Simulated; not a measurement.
Entries from a set of simulations; values are calculated unless marked as measured.

```cif
data_alsi3c3n
_symmetry_space_group_name_H-M 'P3m1'
_symmetry_Int_Tables_number 156
_cell_length_a 3.1064
_cell_length_b 3.1064
_cell_length_c 10.0720
_cell_angle_alpha 90.000
_cell_angle_beta 90.000
_cell_angle_gamma 120.000
_cell_volume 84.17
loop_
_atom_site_label
_atom_site_type_symbol
_atom_site_symmetry_multiplicity
_atom_site_Wyckoff_symbol
_atom_site_fract_x
_atom_site_fract_y
_atom_site_fract_z
_atom_site_occupancy
Al1 Al 1 b 0.33333 0.66667 0.98716 1
C1 C 1 c 0.66667 0.33333 0.43491 1
C2 C 1 b 0.33333 0.66667 0.68627 1
C3 C 1 c 0.66667 0.33333 0.93517 1
N1 N 1 b 0.33333 0.66667 0.19675 1
Si1 Si 1 c 0.66667 0.33333 0.25241 1
Si2 Si 1 b 0.33333 0.66667 0.50277 1
Si3 Si 1 c 0.66667 0.33333 0.75456 1
_calc_subject 'Lattice dynamics of (AlN)1(SiC)3 [0001] superlattice, started as wurtzite'
_calc_method 'DFT PBEsol, scalar-relativistic, plane waves, PAW'
_calc_program 'unnamed code'
_calc_settings_of_one_run 'cutoff 420 eV, 15×15×4 k-mesh, Methfessel-Paxton occupations, smearing width 0.2 eV'
_calc_cost '1 run, 33 s in all on 8 threads of AMD EPYC 9R45, shared host (the runs of this entry)'
_calc_notes 'The structure was built from a prototype and need not be the compound’s stable phase. With no gap, or one that is small against the smearing, the frequencies hang on the k mesh and the smearing, most of all near Kohn anomalies. The starting cell was built on a prototype and not taken from a measurement, so the phase need not exist. These are harmonic frequencies at zero temperature: anharmonic shifts, linewidths and thermal expansion are left out.'
_calc_space_group_within_0p01_a 'P3m1'
_calc_volume_per_atom '10.5 Å³'
_calc_electronic_character 'no gap on this mesh'
_calc_highest_optical_mode_at_the_zone_centre_no_lo_to_term '927 cm⁻¹'
_calc_lowest_optical_zone_centre_mode '160 cm⁻¹'
_calc_imaginary_modes_at_gamma_the_only_wavevector_solved 'none'
```

[Logs are printed without paths, hosts, clocks, repeated set-up lines and the standing remarks that a program may print on its own settings, such as how far it seeks lower states.]

[Hosts, paths, dates, database ids (printed as entryN), source tags and the programs' standing remarks are cut or masked in the printed files.]
